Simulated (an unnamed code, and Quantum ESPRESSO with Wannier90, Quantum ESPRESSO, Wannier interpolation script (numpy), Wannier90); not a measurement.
# Do two codes agree on the Hall response of 2H WTe2 monolayer?

The same cell of 2H WTe2 monolayer goes through two programs. Which numbers are robust?

Calculated with the unnamed code, and Quantum ESPRESSO with Wannier90; PBE, plane waves, spinors with spin–orbit coupling; Wannier interpolation.

### Step 1. Starting point

The cell holds 3 atoms: 1 W and 2 Te. Cell: a = 3.822 Å, b = 3.822 Å, c = 16.890 Å, α = 90.0°, β = 90.0°, γ = 120.0°. own sheet built from covalent radii, 13 A of vacuum; start for a relaxation. Vacuum lies along c.

 

### Step 2. Coarse relaxation

The built sheet is only a guess, so atoms and in-plane cell are relaxed first, cheaply: no spin–orbit coupling and a coarse mesh. The height of the cell is held.

input.yaml

```yaml
crystal:
  lattice:
    - [3.822, 0.0, 0.0]
    - [-1.911, 3.309949, 0.0]
    - [0.0, 0.0, 16.89]
  atoms:
    - { symbol: W, position: [0.0, 0.0, 0.5] }
    - { symbol: Te, position: [0.33333333, 0.66666667, 0.61502512] }
    - { symbol: Te, position: [0.33333333, 0.66666667, 0.38497488] }
kpoints:
  mp_grid: { grid: [5, 5, 1] }
scf:
  occupations: { method: fermi_dirac, width: 0.05 }
  max_iter: 100
  lower_state_search: "off"
hamiltonian:
  xc: pbe
  pseudopotentials: { kind: paw, paw: { folder: soft_1 } }
relax:
  adjacent_minimum: "off"
  f_tol: 0.05
  max_steps: 40
  cell: { fix: [c, alpha, beta] }
```

Run with:

```console
> dft run input.yaml --threads 4 --pin off --max-ram 10240MiB --backend cpu --events-out ev --progress --plain --runs-dir out
```

Numbers of over 12 decimals in the logs are rounded to 6 here.

Output:

```text
Engine: dft, aarch64-unknown-linux-gnu
Pseudopotentials: kind: paw
Pseudopotential: W, paw, valence charge 14, recommended cutoff 420 eV (normal), soft_1/W.paw
Pseudopotential: Te, paw, valence charge 16, recommended cutoff 420 eV (normal), soft_1/Te.paw
Functional definition: PBE
  parameter kappa = 0.804
  parameter beta = 0.066725
  exchange = pbe_x(kappa = kappa, mu = beta*pi^2/3)
[...]
F+E_penalty+E_count = -24346.21703216 eV   max|allowed force component| = 1.023e-3 eV/Å   (the final SCF, on the basis selected at the relaxed cell)
  cell:  # Å, volume = 185.6464 Å³
    - [3.562568, 0.0, 0.0]
    - [-1.781284, 3.085274, 0.0]
    - [0.0, 0.0, 16.89]
  atoms:
    - { symbol: W, position: [3.7007434429898756e-17, 3.289549685743081e-17, 0.5] }
    - { symbol: Te, position: [0.333333, 0.666667, 0.607253] }
    - { symbol: Te, position: [0.333333, 0.666667, 0.392747] }
[key lines of the parts left out:]
SCF converged after 7 iterations
Free energy (F): -24346.217032 eV
Fermi energy:    2.910351 eV
P = ⅓ Tr σ = -0.0062 GPa (-0.062 kbar)
```

It took 4.9 s on 4 threads of Arm Neoverse V2, shared host; peak memory 0.46 GiB.

Step by step:

```tsv
step	energy less that of the first step (eV)	largest force component (eV/Å)	pressure (GPa)	volume (Å³)
1	0.0000	2.2926	-5.83	213.67
2	-0.7107	0.0996	-1.99	206.12
3	-0.8974	0.2419	0.36	186.44
4	-0.9014	0.0803	-0.13	185.48
5	-0.9018	0.0016	0.00	185.65
6*	-0.8997	0.0010	-0.01	185.65
```

Relaxation steps marked * repeat the geometry before them on a plane-wave basis chosen anew for their cell, so energy and pressure can jump there.

The run keeps the 12 symmetry operations that it works with, so distortions that break them were not tested.

```tsv
cell as run	before	after	change
a (Å)	3.822	3.563	-6.8 %
b (Å)	3.822	3.563	-6.8 %
```

The atoms that moved most (Å, along periodic axes as changes of fractional coordinates times the final cell, across vacuum about the mean position):

```tsv
atom	dx	dy	dz	length
Te3	0.000	0.000	0.131	0.131
Te2	0.000	0.000	-0.131	0.131
```

Final coordinates:

```
W Te
1.0
     3.56257    0.00000    0.00000
    -1.78128    3.08527    0.00000
     0.00000    0.00000   16.89000
W Te
1 2
Direct
  0.00000 0.00000 0.50000
  0.33333 0.66667 0.60725
  0.33333 0.66667 0.39275
```

### Step 3. Relaxation

A finer mesh and a tighter force limit finish the relaxation; a new start also renews the basis for the changed cell.

input.yaml, the sections that differ from step 2:

```yaml
crystal:
  lattice:
    - [3.5625680323, 0.0, 0.0]
    - [-1.7812840162, 3.0852744187, 0.0]
    - [0.0, 0.0, 16.89]
  atoms:
    - { symbol: W, position: [0.0, 0.0, 0.5] }
    - { symbol: Te, position: [0.3333333333, 0.6666666667, 0.6072534806] }
    - { symbol: Te, position: [0.3333333333, 0.6666666667, 0.3927465194] }
kpoints:
  mp_grid: { grid: [8, 8, 1] }
relax:
  adjacent_minimum: "off"
  f_tol: 0.01
  max_steps: 60
  cell: { fix: [c, alpha, beta] }
# scf, hamiltonian: as in step 2
```

Output:

```text
[...]
Crystal: 3 atoms, lattice volume = 185.646 Å³
Basis set: ecut = 420 eV, 3579 PW (Γ), exchange–correlation on 48×48×240 points (8 copies of the dense FFT grid, shifted against one another)
Bands: 28, of which v1, the nominal top of the filled ones, is band 23 counted from 1 (22 counted from 0)
Symmetry: 12 space group operations
[...]
k-points: 10 of 64 (time reversal used)
[...]
P = ⅓ Tr σ = -0.0034 GPa (-0.034 kbar)
--- Relaxed structure (3 steps of the walk, 2 accepted, 1 SCFs on fresh bases) ---
[...]
cell:  # Å, volume = 185.2618 Å³
    - [3.558875, 2.8837626188440378e-11, 0]
    - [-1.779438, 3.082076, 0]
    - [0, 0, 16.89]
  atoms:
    - { symbol: W, position: [0, -2.878355989888597e-17, 0.5] }
    - { symbol: Te, position: [0.333333, 0.666667, 0.607373] }
    - { symbol: Te, position: [0.333333, 0.666667, 0.392627] }
[key lines of the parts left out:]
SCF converged after 5 iterations
Free energy (F): -24346.221513 eV
Fermi energy:    2.951342 eV
```

The job ended after 4.1 s (4 threads; peak memory 0.44 GiB; 14 s of CPU time).

Step by step:

```tsv
step	energy less that of the first step (eV)	largest force component (eV/Å)	pressure (GPa)	volume (Å³)
1	0.0000	0.0081	-0.03	185.65
2	0.0000	0.0355	-0.02	184.86
3	-0.0001	0.0001	0.00	185.26
4*	-0.0001	0.0001	0.00	185.26
```

Relaxation steps marked * repeat the geometry before them on a plane-wave basis chosen anew for their cell, so energy and pressure can jump there. Relaxation step 2 was tried and not accepted.

Forces are held to the 12 operations that the run works with; a distortion that breaks them can't arise in this run.

```tsv
cell as run	before	after	change
a (Å)	3.563	3.559	-0.1 %
b (Å)	3.563	3.559	-0.1 %
```

Final coordinates:

```
W Te
1.0
     3.55888    0.00000    0.00000
    -1.77944    3.08208    0.00000
     0.00000    0.00000   16.89000
W Te
1 2
Direct
  0.00000 0.00000 0.50000
  0.33333 0.66667 0.60737
  0.33333 0.66667 0.39263
```

### Step 4. The state with spin–orbit coupling, the unnamed code

Without spin–orbit coupling the spin Hall conductivity of a non-magnetic crystal vanishes, so the run uses two-component states. It also sets the energy scale for the windows of the Wannier step. A path through the zone is solved too, as a test for the model.

input.yaml

```yaml
crystal:
  lattice:
    - [3.5588752235, 0.0, 0.0]
    - [-1.7794376118, 3.0820763524, 0.0]
    - [0.0, 0.0, 16.89]
  atoms:
    - { symbol: W, position: [0.0, 0.0, 0.5] }
    - { symbol: Te, position: [0.3333333333, 0.6666666667, 0.6073734546] }
    - { symbol: Te, position: [0.3333333333, 0.6666666667, 0.3926265454] }
kpoints:
  mp_grid: { grid: [7, 7, 1] }
  band_path:
    path:
      - [0.0, 0.0, 0.0]
      - [0.5, 0.0, 0.0]
      - [0.3333333333, 0.3333333333, 0.0]
      - [0.0, 0.0, 0.0]
    npoints: 15
scf:
  occupations: { method: fermi_dirac, width: 0.05 }
  n_extra_bands: 12
  max_iter: 120
  lower_state_search: "off"
hamiltonian:
  xc: pbe
  pseudopotentials: { kind: paw_fr, paw: { folder: soft_1 } }
magnetization:
  noncollinear: true
  spin_orbit: true
output:
  write_bands: true
  eigenvalues: true
checkpoint:
  write: ck
```

Output:

```text
[...]
non-collinear run that drives no moment, with spin-orbit: no starting moment large enough to seed its density (crystal.atoms[].spin), no starting occupations that ask for one, no magnetisation constraint and no magnetic field, so the semilocal B_xc is pinned to zero
Crystal: 3 atoms, lattice volume = 185.262 Å³
Basis set: ecut = 420 eV, 3579 PW (Γ)
[...]
k-point 0: bands = [... 42 lower, 1.7337, 1.7337, 2.0514, 2.0514, 5.0763, 5.0763, 5.4685, 5.4685, ... 8 higher]
  k-point 1: bands = [... 42 lower, 1.4891, 1.4891, 1.9437, 1.9437, 4.5499, 4.5499, 4.7379, 4.7379, ... 8 higher]
  k-point 2: bands = [... 42 lower, 1.3176, 1.3176, 1.5724, 1.5724, 3.9776, 3.9776, 4.4335, 4.4335, ... 8 higher]
  k-point 7: bands = [... 42 lower, 0.5765, 0.5921, 2.0185, 2.4247, 3.6700, 3.8043, 4.4980, 4.6186, ... 8 higher]
[key lines of the parts left out:]
SCF converged after 8 iterations
Magnetization: |M| = 0.0000 μB,  M = (+0.0000, +0.0000, +0.0000) μB
Free energy (F): -24376.264764 eV
Fermi energy:    3.034845 eV
```

Elapsed: 20 s, on 4 threads; peak memory 1 GiB; 78 s of CPU time.

Read from the output:

```
Fermi energy                      : 3.035 eV
gap, the smaller of mesh and path : 0.744 eV
```

The run, held to time reversal, converged; its Fermi energy lies at 3.03 eV on this program's zero.

### Step 5. Topological invariants

The run restarts from the converged density, follows the filled states over planes of the zone, and reads parities where the symmetry of the state allows it.

input.yaml, the sections that differ from step 4:

```yaml
kpoints:
  mp_grid: { grid: [7, 7, 1] }
checkpoint:
  read: ck
output:
  topological_invariants: true
# crystal, scf, hamiltonian, magnetization: as in step 4
```

Output:

```text
[...]
Crystal: 3 atoms, lattice volume = 185.262 Å³
Basis set: ecut = 420 eV, 3579 PW (Γ)
Bands: 58, of which v1, the nominal top of the filled ones, is band 46 counted from 1 (45 counted from 0)
Symmetry: 12 space group operations + 12 with time reversal
[...]
k-points: 8 of 49 (time reversal used)
[...]
--- Topological invariants of the lowest 46 bands, as many as the electrons (of this functional, at the state reached) ---
  two sampled axes: the sheet's index is ν = 0
  bands 46 and 47 are separated throughout the plane, as estimated from the states at the SCF's k-points
  smallest direct gap kept (no minimum is searched for): 0.7448 eV, known to 1.0e-3 eV, at k = (0.3319, 0.3319, 0.0000) in reciprocal vectors
  plane       ν
  k3 = 0      0
[key lines of the parts left out:]
Converged-ψ floor refinement (derivative, response, wavefunction or occupation consumer): ⟨swp⟩=8.9  Hψ=3206  notcnv=0
SCF converged after 3 iterations
Magnetization: |M| = 0.0000 μB,  M = (+0.0000, +0.0000, +0.0000) μB
Free energy (F): -24376.264764 eV
Fermi energy:    3.034891 eV
```

Wall time 22 s (4 threads); peak memory 1.1 GiB; 83 s of CPU time.

Planes of the zone:

```tsv
normal	place	result
b3	centre	ν = 0
```

The Z₂ index is 0: no edge states are protected by time reversal.

### Step 6. Overlaps and projections

Hall sums need up to millions of k-points, far too many to solve directly. Wannier functions carry the Hamiltonian from a coarse mesh to any point. States in the frozen window are kept exactly on the mesh, and the wide outer window gives the s and p orbitals states to project on.

Trial orbitals: W 6s, W 5d, Te 5s and Te 5p (28 spinor functions). The windows are counted from 3.05 eV, midway between the highest filled and the lowest empty state of the run before: outer to 10.0 eV above it, frozen to 2.6 eV.

input.yaml, as its differences from that of step 5:

```diff
@@ -25,2 +25,10 @@
 output:
-  topological_invariants: true
+  wannier:
+    kmesh: [5, 5, 1]
+    projections:
+      - { species: W, l: s, shell: 6 }
+      - { species: W, l: d, shell: 5 }
+      - { species: Te, l: s, shell: 5 }
+      - { species: Te, l: p, shell: 5 }
+    seedname: w
+    disentanglement: { window: [-10.72, 13.05], frozen_window: [-10.72, 5.68] }
```

Output:

```text
[...]
Crystal: 3 atoms, lattice volume = 185.262 Å³
Basis set: ecut = 420 eV, 3579 PW (Γ)
Bands: 58, of which v1, the nominal top of the filled ones, is band 46 counted from 1 (45 counted from 0)
Symmetry: 12 space group operations + 12 with time reversal
[...]
k-points: 8 of 49 (time reversal used)
Projection manifold: j_resolved (fully-relativistic pseudo-atomic orbitals)
[...]
k-point 0: bands = [... 42 lower, 1.7337, 1.7337, 2.0514, 2.0514, 5.0763, 5.0763, 5.4685, 5.4685, ... 8 higher]
  k-point 1: bands = [... 42 lower, 1.4891, 1.4891, 1.9437, 1.9437, 4.5500, 4.5500, 4.7379, 4.7379, ... 8 higher]
  k-point 2: bands = [... 42 lower, 1.3177, 1.3177, 1.5724, 1.5724, 3.9776, 3.9776, 4.4335, 4.4335, ... 8 higher]
  k-point 7: bands = [... 42 lower, 0.5766, 0.5921, 2.0186, 2.4248, 3.6700, 3.8043, 4.4980, 4.6186, ... 8 higher]
[key lines of the parts left out:]
SCF converged after 3 iterations
Magnetization: |M| = 0.0000 μB,  M = (+0.0000, +0.0000, +0.0000) μB
Free energy (F): -24376.264764 eV
Fermi energy:    3.034891 eV
```

The job ended after 18 s (4 threads; peak memory 0.99 GiB; 69 s of CPU time).

The run warns that some states missed the solver's threshold; the test on the path below shows whether that reached the model.

The run wrote the overlaps, projections and energies for the next step.

### Step 7. Sums over the zone

The spin Berry curvature peaks sharply where spin–orbit coupling splits states near the Fermi energy, so the sum is repeated on finer meshes, and a temperature smooths the occupation step.

A script picks the subspace from the projections, lowers the spread by a short descent, and takes spin and orbital operators from the orthonormalised projections. Pairs of states closer than 0.02 eV are damped in the spin and orbital sums (the key broadening serves the optics alone). Meshes are rounded to multiples of the Wannier mesh, and the results are averaged over the point group, which imposes its zeros and equalities. The tops of the windows are set anew from the energies on the Wannier mesh. The cell holds 16.9 Å along the normal, vacuum included. Logs give S/cm of that cell; tables and results give the sheet's conductance, and components with a current or field along the normal have no meaning.

berry.in

```
seed = w
model = projections
fermi_energy = 3.04902
temperature = 100
threads = 4
meshes = 55 55 1  115 115 1  170 170 1
reduce_mesh = true
outer_window = -10.72 12.62
frozen_window = -10.72 6.13
subspace_iterations = 15
spread_steps = 150
start = atomic
broadening = 0.1
plane = -0.5 -0.5 -0.0  1 0 0  0 1 0
plane_points = 61
bands_file = bands.tsv
path = 0 0 0  0.5 -0 0  0.33333333 0.33333333 0  0 0 0
check_window = 1.87
```

Run with:

```console
> python berry.py berry.in
```

Output:

```text
Wannier interpolation of Berry-phase quantities

 bands 78, functions 28, k-points 25 (5 5 1), neighbours 8
 states in the outer window: 44 to 49; frozen: 24 to 26
 subspace: Omega_I = 48.6279 A^2 after 15 iterations; least singular value of the projections 3.51e-01; spread descent 150 steps; share on the trial orbitals 0.9743
 total spread 60.5717 A^2
   n      centre (A)                     spread (A^2)
   1    0.0014    0.0203    8.4450     4.3899
   2    0.0000    0.0203    8.4450     4.3898
   3    0.0046   -0.0055    8.4450     1.9875
   4    0.0000   -0.0055    8.4450     1.9874
   5   -0.0008   -0.0059    8.4450     2.0002
   6    0.0000   -0.0059    8.4450     2.0003
[...]
sums are averaged over 24 operations of the point group (12 with time reversal)

 bands on the path within 1.87 eV of the Fermi level: miss against the run's own, r.m.s. 27.5 meV, largest 193 meV (660 levels)
 model ready after 3 s

 anomalous Hall conductivity at the Fermi level (S/cm)
   mesh            T = 0: yz          zx          xy    |  T: yz          zx          xy       seconds   points summed
   55   55    1          0.0         0.0         0.0  |         0.0         0.0         0.0       1.1      3025
  115  115    1          0.0         0.0         0.0  |         0.0         0.0         0.0       0.5      1400
  170  170    1          0.0         0.0         0.0  |         0.0         0.0         0.0       1.0      2850
 mesh 55 55 1: spin Hall z:xy x:yz y:zx       9.4       6.2       5.6; orbital     374.8     174.5     498.2; Nernst   0.000   0.000   0.000
 mesh 115 115 1: spin Hall z:xy x:yz y:zx       5.8       6.1       5.6; orbital     362.7     174.5     501.5; Nernst   0.000   0.000   0.000
 mesh 170 170 1: spin Hall z:xy x:yz y:zx       5.8       6.1       5.6; orbital     362.6     174.5     501.5; Nernst   0.000   0.000   0.000
 largest part removed by the averaging on the shifted mesh 55 55 1 (noise of model and mesh): ahc 0, shc 0, ohc 8

 at the Fermi level, T = 100 K: states below 18.000, density of states 0.000 /eV a cell
[...]
plasma energies xx yy zz (eV):    0.000    0.000    0.000
[...]
spin Hall conductivity ((hbar/e) S/cm); rows current, columns field
   x         0.0        0.0        0.0
             0.0        0.0        6.1
             0.0       -5.6        0.0
   y         0.0        0.0       -6.1
             0.0        0.0        0.0
             5.6        0.0        0.0
   z         0.0        5.8        0.0
            -5.8        0.0        0.0
             0.0        0.0        0.0
 orbital (atom-centred) Hall conductivity ((hbar/e) S/cm); rows current, columns field
   x         0.0        0.0        0.0
             0.0        0.0      174.5
             0.0     -501.5        0.0
   y         0.0        0.0     -174.5
             0.0        0.0        0.0
           501.5        0.0        0.0
   z         0.0      362.6        0.0
          -362.6        0.0        0.0
             0.0        0.0        0.0
[...]
curvature map on 61 x 61 points: largest |Omega| x y z (A^2)        0.6        0.6       52.8

 done after 8 s
```

It took 7.9 s on 4 threads; peak memory 0.15 GiB; 15 s of CPU time.

The model follows the run's bands within 1.87 eV of the Fermi energy to 27 meV r.m.s. and 193 meV at worst, inside the 50 and 400 meV that were set as limits.

On the meshes from coarse to fine the spin Hall component z:xy at 100 K reads 0.041, 0.025 and 0.025 (hbar/e) e²/h. The value is small.

T = 100 K, mesh [170, 170, 1]. The spin Hall conductivity, z:xy by shift of the Fermi energy, zero at the neutral filling:

```tsv
shift of the Fermi energy (eV)	spin Hall conductivity, z:xy ((hbar/e) e²/h)
-1.50	-1.29
-1.35	-0.528
-1.20	-0.264
-1.05	-0.323
-0.95	-0.316
-0.80	-0.271
-0.65	-0.184
-0.50	-0.092
-0.35	0.024
-0.20	0.025
-0.05	0.025
0.00	0.025
0.05	0.025
0.20	0.025
0.35	0.026
0.50	0.03
0.65	-0.05
0.80	-0.013
0.95	0.467
1.05	1.60
1.20	2.60
1.35	0.555
1.50	0.619
```

### Step 8. Self-consistent run, Quantum ESPRESSO

The second program starts from the same cell.

scf.in

```
&control
  calculation = 'scf', prefix = 'w', outdir = './tmp', pseudo_dir = './pseudo'
/
&system
  ibrav = 0, nat = 3, ntyp = 2
  ecutwfc = 68
  occupations = 'smearing', smearing = 'fd', degauss = 0.003675
  nbnd = 59
  noncolin = .true., lspinorb = .true.
/
&electrons
  conv_thr = 1e-09, mixing_beta = 0.4, mixing_mode = 'plain', electron_maxstep = 100
/
CELL_PARAMETERS angstrom
 3.55887522 0.00000000 0.00000000
 -1.77943761 3.08207635 0.00000000
 0.00000000 0.00000000 16.89000000
ATOMIC_SPECIES
 W 1.0 W.upf
 Te 1.0 Te.upf
ATOMIC_POSITIONS crystal
 W -0.00000000 -0.00000000 0.50000000
 Te 0.33333333 0.66666667 0.60737345
 Te 0.33333333 0.66666667 0.39262655
K_POINTS automatic
 7 7 1 0 0 0
```

Run with:

```console
> OMP_NUM_THREADS=1 mpirun -n 4 pw.x -nk 4 -in scf.in > scf.out
```

Output:

```text
[excerpt: banner, timings and solver notes left out]
Program PWSCF v.7.5 starts
     bravais-lattice index     =            0
     lattice parameter (alat)  =       6.7253  a.u.
     unit-cell volume          =    1250.2084 (a.u.)^3
     number of atoms/cell      =            3
     number of atomic types    =            2
     number of electrons       =        46.00
     number of Kohn-Sham states=           59
[...]
Called by electrons:
     Called by c_bands:
     Called by *egterg:
     Called by h_psi:
     General routines
     Parallel routines
=------------------------------------------------------------------------------=
   JOB DONE.
=------------------------------------------------------------------------------=
=------------------------------------------------------------------------------=
   JOB DONE.
=------------------------------------------------------------------------------=
[key lines of the parts left out:]
!    total energy              =    -571.24789827 Ry
the Fermi energy is     3.1452 ev
convergence has been achieved in  10 iterations
```

Numbers from this step:

```yaml
fermi_energy: 3.145 eV
```

The run, held to time reversal, converged; its Fermi energy lies at 3.15 eV on this program's zero.

(Continued in part 2 of 2.)

[Logs and program files are shortened in this print: banners, set-up blocks, solver, clock and traceback lines can be left out without a mark of their own.]

[Logs are printed without paths, hosts, clocks, repeated set-up lines and the standing remarks that a program may print on its own settings, such as how far it seeks lower states.]

[Hosts, paths, dates, database ids (printed as entryN), source tags and the programs' standing remarks are cut or masked in the printed files.]

[Where a cell is said to come from a database of computed structures, the database is the Materials Project.]

[Lattice constants of own cells that a recipe calls measured were typed without a cited source.]
